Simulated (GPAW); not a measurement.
# Co K-edge XANES of AlCo (Pm-3m), part 2 of 4

Aim: the dependence of the Co K near-edge features of AlCo (Pm-3m) on volume.

GPAW 26.7.0; X-ray absorption from dipole matrix elements to empty bands, plane-wave PAW LDA.

So far. Step 2 (The field without a hole): The mesh shows no gap, so the system is treated as a metal and the core electron is put at the Fermi level (neutral cell).

### 4. Spectrum with XCH, Co atom 1

The holes are 5.6 Å apart. In GPAW the data set carries the hole's charge, so charge=0 means a charged cell and charge=-1 a neutral one. The excited electron is kept in the cell, where it fills the lowest empty states and screens the hole. After the field has converged, empty bands are computed with the density fixed and the dipole matrix elements are summed.

The absorber has 8 Al at 2.44 Å and 6 Co at 2.82 Å (cube and octahedron, as in bcc, site symmetry m-3m).

xas.py

```python
import numpy as np
from ase import Atoms
from ase.parallel import parprint, paropen
from gpaw import GPAW, PW, FermiDirac, Mixer, MixerDif, setup_paths
from gpaw.test import gen
setup_paths.insert(0, '.')
gen('Co', name='fch1s', xcname='LDA', corehole=(1, 0, 1), write_xml=True)
from gpaw.mpi import world
world.barrier()

atoms = Atoms('Co8Al8',
    cell=[[5.63880642, 0, 0],
     [0, 5.63880642, 0],
     [0, 0, 5.63880642]],
    scaled_positions=[[0.25, 0.25, 0.25],
     [0.25, 0.25, 0.75],
     [0.25, 0.75, 0.25],
     [0.75, 0.25, 0.25],
     [0.25, 0.75, 0.75],
     [0.75, 0.25, 0.75],
     [0.75, 0.75, 0.25],
     [0.75, 0.75, 0.75],
     [0, 0, 0],
     [0, 0, 0.5],
     [0, 0.5, 0],
     [0.5, 0, 0],
     [0, 0.5, 0.5],
     [0.5, 0, 0.5],
     [0.5, 0.5, 0],
     [0.5, 0.5, 0.5]],
    magmoms=[3.0, 3.0, 3.0, 3.0, 3.0, 3.0, 3.0, 3.0, 0.0, 0.0, 0.0, 0.0, 0.0, 0.0, 0.0, 0.0],
    pbc=True)
atoms.calc = calc = GPAW(legacy_gpaw=True, mode=PW(430, force_complex_dtype=True), xc='LDA', setups={0: 'fch1s'},
    kpts={'size': (4, 4, 4), 'gamma': True}, occupations=FermiDirac(0.1),
    charge=-1, mixer=MixerDif(0.05, 8, 50), maxiter=150,
    convergence={'density': 0.0001, 'eigenstates': 1e-6}, txt='scf.txt')
energy = atoms.get_potential_energy() + calc.get_reference_energy()
ef = calc.get_fermi_level()
out = dict(energy=energy, fermi=ef, forces=atoms.get_forces().tolist(), magmoms=atoms.get_magnetic_moments().tolist())
parprint(f'all-electron energy {energy:.4f} eV, Fermi level {ef:.4f} eV')
ev = np.array([[calc.get_eigenvalues(k, s) for k in range(len(calc.get_ibz_k_points()))] for s in range(calc.get_number_of_spins())])
out['homo'], out['lumo'], out['counts'] = ev[ev < ef].max(), ev[ev > ef].min(), sorted(set((ev < ef).sum((0, 2)).tolist()))
out['filled'] = (ev[:, 0] < ef).sum(1).tolist()

from ase.units import Ha
from gpaw.xas import dipole_matrix_elements
nb = int(calc.get_number_of_electrons() / 2) + 149
top, nb = nb, nb + 8 + nb // 12
nscf = calc.fixed_density(kpts={'size': (6, 6, 6), 'gamma': True}, nbands=nb,
    convergence={'bands': top, 'eigenstates': 5e-3}, maxiter=60, txt='nscf.txt')
cell = atoms.cell.array
ops = [cell.T @ U.T @ np.linalg.inv(cell.T) for U in nscf.wfs.kd.symmetry.op_scc]
E = np.arange(-6, 34, 0.1)
fwhm = np.interp(E, [4, 25], [1.33, 3.5])
Y, X, zero, highest = 0, 0, 1e9, 1e9
for spin in range(nscf.get_number_of_spins()):
    wfs = nscf.wfs
    mine = wfs.bd.get_slice()  # this rank's bands
    A = dipole_matrix_elements(wfs.setups[0])
    eps = np.zeros((wfs.kd.nibzkpts, nb))
    d = np.zeros((3, A.shape[1], wfs.kd.nibzkpts, nb), complex)
    for kpt in wfs.kpt_u:
        if kpt.s == spin and 0 in kpt.P_ani:
            eps[kpt.k, mine] = kpt.eps_n * Ha
            d[:, :, kpt.k, mine] = (kpt.weight * wfs.nspins / 2) ** 0.5 * np.inner(A, kpt.P_ani[0])
    world.sum(eps)
    world.sum(d)
    T = np.einsum('amkn,bmkn->abkn', d, d.conj()).real
    T = sum(np.einsum('ai,ijkn,bj->abkn', R, T, R) for R in ops) / len(ops)
    empty = eps > ef
    zero, highest = min(zero, eps[empty].min()), min(highest, eps[:, top - 1].min())
    lines = [(eps, T, empty)] if spin == 0 else lines + [(eps, T, empty)]
for eps, T, empty in lines:
    f = np.einsum('aakn->akn', T).reshape(3, -1)
    x = eps.ravel() - zero
    w = np.interp(x, E, fwhm) / 2.35482
    g = np.exp(-0.5 * ((E[:, None] - x) / w) ** 2) / (w * (2 * np.pi) ** 0.5)
    Y = Y + (f * empty.ravel()) @ g.T
    X = X + (f * ~empty.ravel()) @ g.T
out.update(E=E.round(2).tolist(), xas=Y.tolist(), xes=X.tolist(), zero=zero, valid=highest - zero, nk=len(eps), nb=nb)
for i in range(0, len(E), 10):
    parprint(f'{E[i]:7.2f}', *(f'{v:10.3e}' for v in Y[:, i]))
import json
with paropen('out.json', 'w') as f:
    json.dump(out, f)
```

The run is started by

```console
$ OMP_NUM_THREADS=1 mpirun -n 4 gpaw python xas.py
```

Numbers of over 12 decimals in the logs are rounded to 6 here.

Output:

```text
Input parameters:
  charge: -1
  convergence: {density: 0.0001,
                eigenstates: 1e-06}
  kpts: {gamma: True,
         size: (4, 4, 4)}
  maxiter: 150
  mixer: {backend: pulay,
          beta: 0.05,
          method: difference,
          nmaxold: 8,
          weight: 50}
  mode: {ecut: 430.0,
         force_complex_dtype: True,
         name: pw}
  occupations: {fixmagmom: False,
                name: fermi-dirac,
                width: 0.1}
  setups: {0: fch1s}

Initialize ...

[... PAW data sets ...]

Reference energy: -347601.211652  # eV

Spin-polarized calculation.
Initial magnetic moment: 24.000000

[... convergence settings ...]
Symmetries present (total): 6
  [... symmetry matrices ...]

64 k-points: 4 x 4 x 4 Monkhorst-Pack grid + [1/8,1/8,1/8]
13 k-points in the irreducible part of the Brillouin zone
       k-points in crystal coordinates                weights
   0:     0.00000000    0.00000000    0.00000000          1/64
   1:     0.25000000    0.00000000   -0.25000000          6/64
   2:     0.25000000    0.00000000    0.00000000          6/64
   3:     0.25000000    0.25000000   -0.25000000          6/64
   4:     0.25000000    0.25000000    0.00000000          6/64
   5:     0.25000000    0.25000000    0.25000000          2/64
   6:     0.50000000    0.00000000    0.00000000          3/64
   7:     0.50000000    0.25000000   -0.25000000          6/64
   8:     0.50000000    0.25000000    0.00000000         12/64
   9:     0.50000000    0.25000000    0.25000000          6/64
          ...
  12:     0.50000000    0.50000000    0.50000000          1/64

Wave functions: Plane wave expansion
  Cutoff energy: 430.000 eV
  Number of coefficients (min, max): 3588, 3695
  Pulay-stress correction: 0.000000 eV/Ang^3 (de/decut=0.000000)
  Using FFTW library
  Wavefunction extrapolation:
    Improved wavefunction reuse through dual PAW basis

Occupation numbers: Fermi-Dirac:
  width: 0.1000  # eV

Eigensolver
   Davidson(niter=2)

Densities:
  Coarse grid: 27*27*27 grid
  Fine grid: 54*54*54 grid
  Total Charge: 0.000000

Density mixing:
  Method: difference
  Backend: pulay
  Linear mixing parameter: 0.05
  old densities: 8
  Width of damping distribution: 1.1
  Damping of long wavelength oscillations: 50

[... Hamiltonian set-up ...]
Number of atoms: 16
Number of atomic orbitals: 104
Number of bands in calculation: 77
Number of valence electrons: 97
Bands to converge: occupied

... initialized

Initializing position-dependent things.

Density initialized from atomic densities
Creating initial wave functions:
  77 bands from LCAO basis set

Positions:
   0 Co     1.409702    1.409702    1.409702    ( 0.0000,  0.0000,  3.0000)
   1 Co     1.409702    1.409702    4.229105    ( 0.0000,  0.0000,  3.0000)
   2 Co     1.409702    4.229105    1.409702    ( 0.0000,  0.0000,  3.0000)
   3 Co     4.229105    1.409702    1.409702    ( 0.0000,  0.0000,  3.0000)
   4 Co     1.409702    4.229105    4.229105    ( 0.0000,  0.0000,  3.0000)
   5 Co     4.229105    1.409702    4.229105    ( 0.0000,  0.0000,  3.0000)
   6 Co     4.229105    4.229105    1.409702    ( 0.0000,  0.0000,  3.0000)
[...]
13 Al     2.819403    0.000000    2.819403    ( 0.0000,  0.0000,  0.0000)
  14 Al     2.819403    2.819403    0.000000    ( 0.0000,  0.0000,  0.0000)
  15 Al     2.819403    2.819403    2.819403    ( 0.0000,  0.0000,  0.0000)

Unit cell:
           periodic     x           y           z      points  spacing
  1. axis:    yes    5.638806    0.000000    0.000000    27     0.2088
  2. axis:    yes    0.000000    5.638806    0.000000    27     0.2088
  3. axis:    yes    0.000000    0.000000    5.638806    27     0.2088

  Lengths:   5.638806   5.638806   5.638806
  Angles:   90.000000  90.000000  90.000000

Effective grid spacing dv^(1/3) = 0.2088

iter:   1  -169.254662                   +24.1827
[...]
Converged after 30 iterations.

Dipole moment: (-0.054867, -0.054867, -0.054861) |e|*Ang

Total magnetic moment: (0.000000, 0.000000, -0.016557)
Local magnetic moments:
   0 Co ( 0.000000,  0.000000, -0.013617)
   1 Co ( 0.000000,  0.000000, -0.000344)
   2 Co ( 0.000000,  0.000000, -0.000344)
   3 Co ( 0.000000,  0.000000, -0.000344)
   4 Co ( 0.000000,  0.000000,  0.000183)
   5 Co ( 0.000000,  0.000000,  0.000183)
   6 Co ( 0.000000,  0.000000,  0.000183)
   7 Co ( 0.000000,  0.000000, -0.000471)
   8 Al ( 0.000000,  0.000000,  0.000105)
   9 Al ( 0.000000,  0.000000,  0.000105)
  10 Al ( 0.000000,  0.000000,  0.000105)
  11 Al ( 0.000000,  0.000000,  0.000105)
  12 Al ( 0.000000,  0.000000,  0.000105)
  13 Al ( 0.000000,  0.000000,  0.000105)
  14 Al ( 0.000000,  0.000000,  0.000105)
  15 Al ( 0.000000,  0.000000,  0.000105)

Energy contributions relative to reference atoms: (reference = -347601.211652)

Kinetic:       +220.131423
Potential:     -175.254849
External:        +0.000000
XC:            -207.413457
Entropy (-ST):   -0.290264
Local:           +1.682836
SIC:             +0.000000
--------------------------
Free energy:   -161.144310
Extrapolated:  -160.999178

Spin contamination: 0.003607 electrons
Showing only first 2 kpts
                      Up                     Down
 Kpt  Band  Eigenvalues  Occupancy  Eigenvalues  Occupancy
  0    46      9.66938    0.99605      9.65902    0.99644
  0    47      9.98069    0.91810      9.98060    0.91816
  0    48     10.02206    0.88112     10.02184    0.88135
  0    49     10.02206    0.88112     10.02184    0.88135

  1    46      9.38151    0.99978      9.38127    0.99978
  1    47     10.02853    0.87418     10.01938    0.88389
  1    48     10.25774    0.41248     10.25514    0.41878
  1    49     10.38505    0.16427     10.38403    0.16566

Fermi level: 10.22237

No gap
No difference between direct/indirect transitions

Forces in eV/Ang:
  0 Co    0.00077    0.00077    0.00077
  1 Co    0.00041    0.00041   -0.00046
  2 Co    0.00041   -0.00046    0.00041
  3 Co   -0.00046    0.00041    0.00041
  4 Co    0.00043   -0.00041   -0.00041
  5 Co   -0.00041    0.00043   -0.00041
  6 Co   -0.00041   -0.00041    0.00043
[...]
13 Al    0.10713   -0.10717    0.10713
 14 Al    0.10713    0.10713   -0.10717
 15 Al    0.10717    0.10717    0.10717
Scalar-relativistic atomic LDA calculation for Co (Cobalt, Z=27)
Core hole in 1s state (1s occupation: 1.0)
600 radial gridpoints.
|------------------------------------------------|
|------------------------------------------------|
[... the atom generator's iteration count ...]

Energy contributions:
-------------------------
Kinetic:    +1117.527765
XC:           -49.533280
Potential:  -2174.368641
-------------------------
Total:      -1106.374157

state      eigenvalue         ekin         rmax
-----------------------------------------------
1s^1.0 :  -290.074414   367.184648        0.037
2s^2.0 :   -35.766375    70.465480        0.209
2p^6.0 :   -31.568416    70.010072        0.166
3s^2.0 :    -4.531985    15.727089        0.647
3p^6.0 :    -3.199134    14.176885        0.646
3d^7.0 :    -0.908936     9.869605        0.615
4s^2.0 :    -0.553139     1.874503        2.055
4p^0.0 :    -0.331654     1.233177        2.485
-----------------------------------------------
(units: Bohr and Hartree)

Generating PAW setup
Kinetic energy of the core from tauc = 1052.72427146323
Cutoffs:
rc(s)=1.900
rc(p)=2.000
rc(d)=1.900
rc(vbar)=1.710
rc(comp)=1.900
rc(nct)=2.000

Kinetic energy of the core states: 1044.691527
Charge: 1.0
Core electrons: 17.0
Valence electrons: 9.0
Pseudo-core charge: 0.800532
Shape function alpha=2.770
Pseudo-electron charge 4.516357
state    eigenvalue         norm
--------------------------------
4s(2) :    -0.553139     1.014595
*s    :     0.446861
4p(0) :    -0.331654     0.998497
*p    :     0.668346
3d(7) :    -0.908936     0.240948
*d    :     0.091064
--------------------------------

Diagonalizing with gridspacing h=0.050

state   all-electron     PAW
-------------------------------
4s:      -0.553139    -0.553334
4p:      -0.331654    -0.331796
3d:      -0.908936    -0.909580
*f:                   -0.020264
-------------------------------
all-electron energy -347762.2108 eV, Fermi level 10.2224 eV
  -6.00  4.738e-33  4.738e-33  4.738e-33
  -5.00  1.609e-25  1.609e-25  1.609e-25
  -4.00  2.464e-19  2.464e-19  2.464e-19
  -3.00  1.735e-14  1.735e-14  1.735e-14
  -2.00  5.835e-11  5.835e-11  5.835e-11
  -1.00  1.017e-08  1.017e-08  1.017e-08
  -0.00  1.183e-07  1.183e-07  1.183e-07
[...]
31.00  6.405e-07  6.405e-07  6.405e-07
  32.00  5.784e-07  5.784e-07  5.784e-07
  33.00  5.061e-07  5.061e-07  5.061e-07
```

Elapsed: 6.7 min, on 4 MPI ranks of Intel Xeon Platinum 8488C (Sapphire Rapids), shared host; peak memory 0.72 GiB; 27 min of CPU time.

The Co K spectrum, Co atom 1, excited-electron core hole (neutral cell) (energy from the lowest empty level; intensity scaled to a mean of 1 over the first 20 eV):

```tsv
E (eV)	intensity
-2.0	0.00
-1.5	0.00
-1.0	0.03
-0.5	0.15
0.0	0.37
0.5	0.56
1.0	0.61
1.5	0.57
2.0	0.52
2.5	0.55
3.0	0.69
3.5	0.81
4.0	0.82
4.5	0.79
5.0	0.78
5.5	0.82
6.0	0.88
6.5	0.91
7.0	0.94
7.5	0.97
8.0	1.00
8.5	1.04
9.0	1.11
9.5	1.18
10.0	1.19
10.5	1.13
11.0	1.03
11.5	0.97
12.0	0.94
12.5	0.96
13.0	1.00
13.5	1.03
14.0	1.06
14.5	1.08
15.0	1.11
15.5	1.15
16.0	1.21
16.5	1.28
17.0	1.33
17.5	1.38
18.0	1.40
18.5	1.42
19.0	1.42
19.5	1.43
20.0	1.44
20.5	1.44
21.0	1.44
21.5	1.44
22.0	1.42
22.5	1.40
23.0	1.38
23.5	1.37
24.0	1.39
24.5	1.45
25.0	1.53
25.5	1.65
26.0	1.78
26.5	1.92
27.0	2.06
27.5	2.16
28.0	2.23
28.5	2.26
29.0	2.24
29.5	2.20
30.0	2.14
30.5	2.07
31.0	1.99
31.5	1.90
32.0	1.80
```

Main maxima below 30 eV (height): 0.9 eV (0.61), 9.8 eV (1.19), 20.8 eV (1.44) and 28.6 eV (2.26). A K edge sees empty p states, which here mix into the lowest empty bands, so that weight starts at the zero.

The total-energy difference is 7688.96 eV. The tabulated edge of the element is 7709 eV. The functional leaves an error in such absolute values: in the free atom LDA prices this hole 16.9 eV below PBE (computed apart), and PBE is itself good to a few eV.

### 5. Supercell without a hole, the energy reference

The cell changes for the next run, so it gets a reference energy of its own.

The cell differs from the one that the last finished run ended in (a 5.639 → 5.524 Å, b 5.639 → 5.524 Å, c 5.639 → 5.524 Å).

scf.py

```python
import numpy as np
from ase import Atoms
from ase.parallel import parprint, paropen
from gpaw import GPAW, PW, FermiDirac, Mixer, MixerDif, setup_paths
from gpaw.test import gen
setup_paths.insert(0, '.')
gen('Co', name='nch1s', xcname='LDA', corehole=(1, 0, 0), write_xml=True)
from gpaw.mpi import world
world.barrier()

atoms = Atoms('Co8Al8',
    cell=[[5.52369644, 0, 0],
     [0, 5.52369644, 0],
     [0, 0, 5.52369644]],
    scaled_positions=[[0.25, 0.25, 0.25],
     [0.25, 0.25, 0.75],
     [0.25, 0.75, 0.25],
     [0.75, 0.25, 0.25],
     [0.25, 0.75, 0.75],
     [0.75, 0.25, 0.75],
     [0.75, 0.75, 0.25],
     [0.75, 0.75, 0.75],
     [0, 0, 0],
     [0, 0, 0.5],
     [0, 0.5, 0],
     [0.5, 0, 0],
     [0, 0.5, 0.5],
     [0.5, 0, 0.5],
     [0.5, 0.5, 0],
     [0.5, 0.5, 0.5]],
    magmoms=[3.0, 3.0, 3.0, 3.0, 3.0, 3.0, 3.0, 3.0, 0.0, 0.0, 0.0, 0.0, 0.0, 0.0, 0.0, 0.0],
    pbc=True)
atoms.calc = calc = GPAW(legacy_gpaw=True, mode=PW(430, force_complex_dtype=True), xc='LDA', setups={0: 'nch1s'},
    kpts={'size': (4, 4, 4), 'gamma': True}, occupations=FermiDirac(0.1),
    charge=0, mixer=MixerDif(0.05, 8, 50), maxiter=150,
    convergence={'density': 0.0001, 'eigenstates': 1e-6}, txt='scf.txt')
energy = atoms.get_potential_energy() + calc.get_reference_energy()
ef = calc.get_fermi_level()
out = dict(energy=energy, fermi=ef, forces=atoms.get_forces().tolist(), magmoms=atoms.get_magnetic_moments().tolist())
parprint(f'all-electron energy {energy:.4f} eV, Fermi level {ef:.4f} eV')
ev = np.array([[calc.get_eigenvalues(k, s) for k in range(len(calc.get_ibz_k_points()))] for s in range(calc.get_number_of_spins())])
out['homo'], out['lumo'], out['counts'] = ev[ev < ef].max(), ev[ev > ef].min(), sorted(set((ev < ef).sum((0, 2)).tolist()))
out['filled'] = (ev[:, 0] < ef).sum(1).tolist()
import json
with paropen('out.json', 'w') as f:
    json.dump(out, f)
```

The run is started by

```console
$ OMP_NUM_THREADS=1 mpirun -n 4 gpaw python scf.py
```

Output:

```text
Input parameters:
  convergence: {density: 0.0001,
                eigenstates: 1e-06}
  kpts: {gamma: True,
         size: (4, 4, 4)}
  maxiter: 150
  mixer: {backend: pulay,
          beta: 0.05,
          method: difference,
          nmaxold: 8,
          weight: 50}
  mode: {ecut: 430.0,
         force_complex_dtype: True,
         name: pw}
  occupations: {fixmagmom: False,
                name: fermi-dirac,
[...]
*s    :     0.791543
4p(0) :    -0.050964     0.994237
*p    :     0.949036
3d(7) :    -0.310948     0.336991
*d    :     0.689052
--------------------------------

Diagonalizing with gridspacing h=0.050

state   all-electron     PAW
-------------------------------
4s:      -0.208457    -0.208580
4p:      -0.050964    -0.050994
3d:      -0.310948    -0.311607
*f:                    0.071191
-------------------------------
all-electron energy -355451.0014 eV, Fermi level 11.0680 eV
[key lines of the parts left out:]
Converged after 19 iterations.
Dipole moment: (-0.000000, -0.000000, -0.000000) |e|*Ang
Free energy:   -117.619391
Fermi level: 11.06800
```

Wall time 64 s (4 MPI ranks); peak memory 0.38 GiB.

Reference energy: -355451.001 eV with the cores included.

### 6. Spectrum with XCH, Co atom 1

Shorter bonds are expected to push antibonding states and scattering resonances up, and longer ones down; the cell is scaled to test that.

Changed against the first core-hole run: volume scale from 1 to 0.94.

xas.py, as its differences from that of step 4:

```diff
@@ -11,5 +11,5 @@
 atoms = Atoms('Co8Al8',
-    cell=[[5.63880642, 0, 0],
-     [0, 5.63880642, 0],
-     [0, 0, 5.63880642]],
+    cell=[[5.52369644, 0, 0],
+     [0, 5.52369644, 0],
+     [0, 0, 5.52369644]],
     scaled_positions=[[0.25, 0.25, 0.25],
@@ -46,3 +46,3 @@
 from gpaw.xas import dipole_matrix_elements
-nb = int(calc.get_number_of_electrons() / 2) + 149
+nb = int(calc.get_number_of_electrons() / 2) + 143
 top, nb = nb, nb + 8 + nb // 12
```

The run is started by

```console
$ OMP_NUM_THREADS=1 mpirun -n 4 gpaw python xas.py
```

Output:

```text
Input parameters:
  charge: -1
  convergence: {density: 0.0001,
                eigenstates: 1e-06}
  kpts: {gamma: True,
         size: (4, 4, 4)}
  maxiter: 150
  mixer: {backend: pulay,
          beta: 0.05,
          method: difference,
          nmaxold: 8,
          weight: 50}
  mode: {ecut: 430.0,
         force_complex_dtype: True,
         name: pw}
  occupations: {fixmagmom: False,
[...]
4s:      -0.553139    -0.553334
4p:      -0.331654    -0.331796
3d:      -0.908936    -0.909580
*f:                   -0.020264
-------------------------------
all-electron energy -347761.9495 eV, Fermi level 11.0750 eV
  -6.00  1.783e-33  1.783e-33  1.783e-33
  -5.00  7.105e-26  7.105e-26  7.105e-26
  -4.00  1.283e-19  1.283e-19  1.283e-19
  -3.00  1.068e-14  1.068e-14  1.068e-14
[...]
32.00  6.688e-07  6.688e-07  6.688e-07
  33.00  6.152e-07  6.152e-07  6.152e-07
[key lines of the parts left out:]
Converged after 24 iterations.
Dipole moment: (-0.056206, -0.056206, -0.056201) |e|*Ang
Free energy:   -160.868911
Fermi level: 11.07504
```

It took 6 min on 4 MPI ranks; peak memory 0.71 GiB; 24 min of CPU time.

```tsv
E (eV)	first run	this run
-2.0	0.00	0.00
-1.0	0.03	0.03
0.0	0.37	0.37
1.0	0.61	0.65
2.0	0.52	0.56
3.0	0.69	0.67
4.0	0.82	0.88
5.0	0.78	0.81
6.0	0.88	0.87
7.0	0.94	0.95
8.0	1.00	1.04
9.0	1.11	1.13
10.0	1.19	1.28
11.0	1.03	1.15
12.0	0.94	0.95
13.0	1.00	0.94
14.0	1.06	1.01
15.0	1.11	1.05
16.0	1.21	1.12
17.0	1.33	1.24
18.0	1.40	1.35
19.0	1.42	1.40
20.0	1.44	1.43
21.0	1.44	1.47
22.0	1.42	1.50
23.0	1.38	1.49
24.0	1.39	1.43
25.0	1.53	1.42
26.0	1.78	1.53
27.0	2.06	1.75
28.0	2.23	2.04
29.0	2.24	2.26
30.0	2.14	2.33
31.0	1.99	2.26
32.0	1.80	2.13
```

The scaled spectrum changes by 8 % r.m.s. The highest intensity below 24 eV goes from 20.8 eV (1.44) to 22.3 eV (1.51).

The photon energy of the zero moves by +0.09 eV.

(Part 2 of 4 ends here.)

[Banner, clock and machine lines of the logs are left out without a mark of their own.]

[Logs are printed without paths, hosts, clocks, repeated set-up lines and the standing remarks that a program may print on its own settings, such as how far it seeks lower states.]

[Hosts, paths, dates, database ids (printed as entryN), source tags and the programs' standing remarks are cut or masked in the printed files.]

[Lists of maxima count a maximum above −3 eV only where it reaches 4 % of the highest in the window and stands out from its surroundings by 2 % of it (1.5 % where it reaches 55 %); shoulders and weaker maxima are passed over, and of the rest the first, up to two pre-edge ones and the few strongest are named.]
